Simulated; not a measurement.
# Simulated STM of Nb(321)

Wanted: filled- and empty-state images of Nb(321).

Program: an electronic-structure code. Level of theory: plane-wave DFT, PBE-D3(BJ), built-in PAW, in the first sound run; inputs show where later runs differ. Results are calculated unless marked as measured.

## 1. The structure

The cell holds 11 atoms: 11 Nb. Cell: a = 2.858 Å, b = 7.192 Å, c = 25.820 Å, α = 90.0°, β = 90.0°, γ = 97.6°. Vacuum lies along c.

As a file:

```cif
data_structure
_symmetry_space_group_name_H-M 'P 1'
_symmetry_Int_Tables_number 1
_cell_length_a 2.8579
_cell_length_b 7.1922
_cell_length_c 25.8196
_cell_angle_alpha 90.000
_cell_angle_beta 90.000
_cell_angle_gamma 97.611
_cell_volume 526.03
loop_
_atom_site_label
_atom_site_type_symbol
_atom_site_fract_x
_atom_site_fract_y
_atom_site_fract_z
_atom_site_occupancy
Nb1 Nb 0.64286 0.92857 0.32921 1
Nb2 Nb 0.85714 0.57143 0.36337 1
Nb3 Nb 0.07143 0.21429 0.39752 1
Nb4 Nb 0.28571 0.85714 0.43168 1
Nb5 Nb 0.50000 0.50000 0.46584 1
Nb6 Nb 0.71429 0.14286 0.50000 1
Nb7 Nb 0.92857 0.78571 0.53416 1
Nb8 Nb 0.14286 0.42857 0.56832 1
Nb9 Nb 0.35714 0.07143 0.60248 1
Nb10 Nb 0.57143 0.71429 0.63663 1
Nb11 Nb 0.78571 0.35714 0.67079 1
```

## 2. Relaxing the slab

The structure is relaxed first, because levels and dipoles at a surface follow the positions of the outer atoms.

File input.yaml:

```yaml
crystal:
  lattice:
    - [2.85788383, 0.0, 0.0]
    - [-0.95262794, 7.12881477, 0.0]
    - [0.0, 0.0, 25.8196209831]
  atoms:
    - { symbol: Nb, position: [0.64285714, 0.92857143, 0.3292070014] }
    - { symbol: Nb, position: [0.85714286, 0.57142857, 0.3633656011] }
    - { symbol: Nb, position: [0.07142857, 0.21428571, 0.3975242008] }
    - { symbol: Nb, position: [0.28571429, 0.85714286, 0.4316828005] }
    - { symbol: Nb, position: [0.5, 0.5, 0.4658414003] }
    - { symbol: Nb, position: [0.71428571, 0.14285714, 0.5] }
    - { symbol: Nb, position: [0.92857143, 0.78571429, 0.5341585997] }
    - { symbol: Nb, position: [0.14285714, 0.42857143, 0.5683171995] }
    - { symbol: Nb, position: [0.35714286, 0.07142857, 0.6024757992] }
    - { symbol: Nb, position: [0.57142857, 0.71428571, 0.6366343989] }
    - { symbol: Nb, position: [0.78571429, 0.35714286, 0.6707929986] }
kpoints:
  mp_grid: { grid: [10, 4, 1] }
hamiltonian:
  xc: pbe
  dispersion: d3bj
scf:
  occupations: { method: fermi_dirac, width: 0.1 }
  convergence: { dr2_threshold: 1.0e-08 }
efield:
  axis: 3
  dipole_correction: true
  ramp_position: 0.97
  ramp_width: 0.06
relax:
  f_tol: 0.015
  max_steps: 90
  constraints: [{ sites: [0, 1, 2] }]
output:
  write_potential: true
  write_density: true
  volumetric_format: npy
```

On the command line:

```bash
$ dft run input.yaml --threads 4 --pin off --max-ram 6144MiB --backend cpu --events-out ev --progress --plain --runs-dir out
```

The runs that follow: band densities for the images; another functional: hamiltonian.xc = "lda"; another functional: hamiltonian.xc = "r2scan"; the same run with other settings; varying the input: scf.eigensolver.kind = "davidson". Settings of the main run: cutoff 420 eV, 22×10×1 k-mesh, Fermi-Dirac occupations, smearing width 0.05 eV, surface Nb(321), biases (-0.2, -0.7, -1.5, 0.2, 0.7, 1.5) V, heights (3.5) Å, PAW set soft 2.

Before running: what should come out for the filled states, sample bias -1.5 V, setpoint the mean density at 3.5 Å?

An odd count of 143 valence electrons without spin polarisation leaves states at the Fermi level. The bright spots lie over a site between the upper atoms or, by bias and height, over a point to the side of Nb in the filled states and over a site between the upper atoms or, by bias and height, over a point to the side of Nb in the empty states, with corrugations from 0.71 to 1.1 Å. Between 3 and 5 Å the density falls as exp(−2κz) with κ from 0.93 to 1.09 Å⁻¹, so the current drops by a factor of 6.5 to 8.9 per ångström.

```
work function                                                         : 4.03 eV
filled states, sample bias -0.2 V, setpoint the mean density at 3.5 Å : corrugation 1.1 Å, highest 1.2 Å off the nearest upper atom (Nb)
filled states, sample bias -0.7 V, setpoint the mean density at 3.5 Å : corrugation 0.90 Å, highest 0.9 Å off the nearest upper atom (Nb)
filled states, sample bias -1.5 V, setpoint the mean density at 3.5 Å : corrugation 0.71 Å, highest 1.1 Å off the nearest upper atom (Nb)
empty states, sample bias +0.2 V, setpoint the mean density at 3.5 Å  : corrugation 0.99 Å, highest 1.2 Å off the nearest upper atom (Nb)
empty states, sample bias +0.7 V, setpoint the mean density at 3.5 Å  : corrugation 1.0 Å, highest 0.8 Å off the nearest upper atom (Nb)
empty states, sample bias +1.5 V, setpoint the mean density at 3.5 Å  : corrugation 1.1 Å, highest 1.2 Å off the nearest upper atom (Nb)
```

On this stepped face the corrugation is mostly the profile of the step. The Tersoff-Hamann model takes an s-wave tip and leaves out forces between tip and sample. The in-plane cell was held at the value typed in, not relaxed. Spin-orbit coupling is left out.

Wall times in the study that this comes from, which may hold more runs than are used here (Nb, 11 atoms), all on 4 threads of Intel Xeon Platinum 8375C at 2.90GHz (Ice Lake), shared host:

| run | level | k-mesh | cutoff | wall time |
| --- | --- | --- | --- | --- |
| relaxation of atoms | PBE-D3(BJ) | 10×4×1 | 420 eV | 2.2 min |
| SCF and DOS | PBE-D3(BJ) | 22×10×1 | 420 eV | 3 min |
| SCF | LDA | 22×10×1 | 420 eV | 2.4 min |
| SCF | r2SCAN | 22×10×1 | 500 eV | 6.8 min |
| SCF (altered settings) | PBE-D3(BJ) | 5×2×1 | 420 eV | 10 s |
| SCF (altered settings) | PBE-D3(BJ) | 22×10×1 | 420 eV | 2.8 min |

[Logs are printed without paths, hosts, clocks, repeated set-up lines and the standing remarks that a program may print on its own settings, such as how far it seeks lower states.]

[Hosts, paths, dates, database ids (printed as entryN), source tags and the programs' standing remarks are cut or masked in the printed files.]
